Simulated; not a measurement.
# H-SiC-F chair monolayer: dipole of the cell against applied field, fitted and tested on a withheld row

System: H-SiC-F chair monolayer, 1 F, 1 C, 1 Si and 1 H in the cell. Cell as run: a = 3.144, b = 3.144, c = 21.515 Å, angles 90.0, 90.0, 120.0°, 4 atoms. From the study “H-SiC-F chair monolayer in a perpendicular field”.

Method: plane-wave DFT, PBE-D3(BJ), built-in PAW; response to a field along the normal, atoms held. The program's warnings: xc potential rough in thin density. Semilocal functionals give gaps that are too small, and excitons are not included.

Results; the value marked ? is withheld:

| applied field (V/Å) | dipole of the cell (e·Å) |
| --- | --- |
| -0.05 | ? |
| 0 | 0.11281 |
| 0.05 | 0.12134 |
| 0.1 | 0.12985 |
| 0.2 | 0.14686 |
| 0.3 | 0.16383 |

Q: What dipole of the cell should the row at applied field = -0.05 V/Å hold? Fit a suitable law to the other rows.

**Law.** In a weak field the induced dipole is proportional to the field, so the points should lie on a straight line whose intercept is the permanent dipole. In symbols, p = c0 + c1 F, with dipole of the cell in e·Å.

**Fit.** Least squares on 5 rows: the means are 0.13 for F and 0.134938 for the value; the sums about the means are Sxx = 0.058 and Sxy = 0.0098633. So c1 = Sxy/Sxx = 0.170057 and c0 = 0.134938 − c1 × 0.13 = 0.112831.

| applied field (V/Å) | computed | fit | computed − fit |
| --- | --- | --- | --- |
| 0 | 0.11281 | 0.112831 | -0.000021 |
| 0.05 | 0.12134 | 0.121334 | 0.000006 |
| 0.1 | 0.12985 | 0.129837 | 0.000013 |
| 0.2 | 0.14686 | 0.146842 | 0.000018 |
| 0.3 | 0.16383 | 0.163848 | -0.000018 |

The slope, 0.17 e Å²/V, is the response of the cell; times 14.40 eV Å it is a polarisability volume α of 2.45 Å³. Over the cell's area of 8.558 Å², 4πα/A = 3.6 Å, which in a slab model is d (1 − 1/ε).

**Prediction.** At applied field = -0.05 V/Å the law predicts 0.104328 e·Å. The computed value is 0.10428 e·Å, 0.000048 below the prediction (under 0.1 % of it). The row lies beyond the fitted rows, so this is an extrapolation. The miss is 3 times the rms residual of the fit, 0.000016.

Measured cost of this study's runs, whether or not they are used above (PBE-D3(BJ), SiHCF, 4 atoms, k-mesh 18×18×1, cutoff 420 eV), all on 2 threads of Intel Xeon Platinum 8488C (Sapphire Rapids), shared host:

| run | runs | wall time |
| --- | --- | --- |
| SCF, bands and DOS | 2 | 27 s each |
| SCF and bands | 4 | 5.9 to 6.1 s each |

[Hosts, paths, dates, database ids (printed as entryN), source tags and the programs' standing remarks are cut or masked in the printed files.]

[Maps of the electrostatic potential energy from the program leave out the sawtooth potential of an applied field or a dipole correction, so their vacuum need not be flat; planar profiles and work functions include it.]
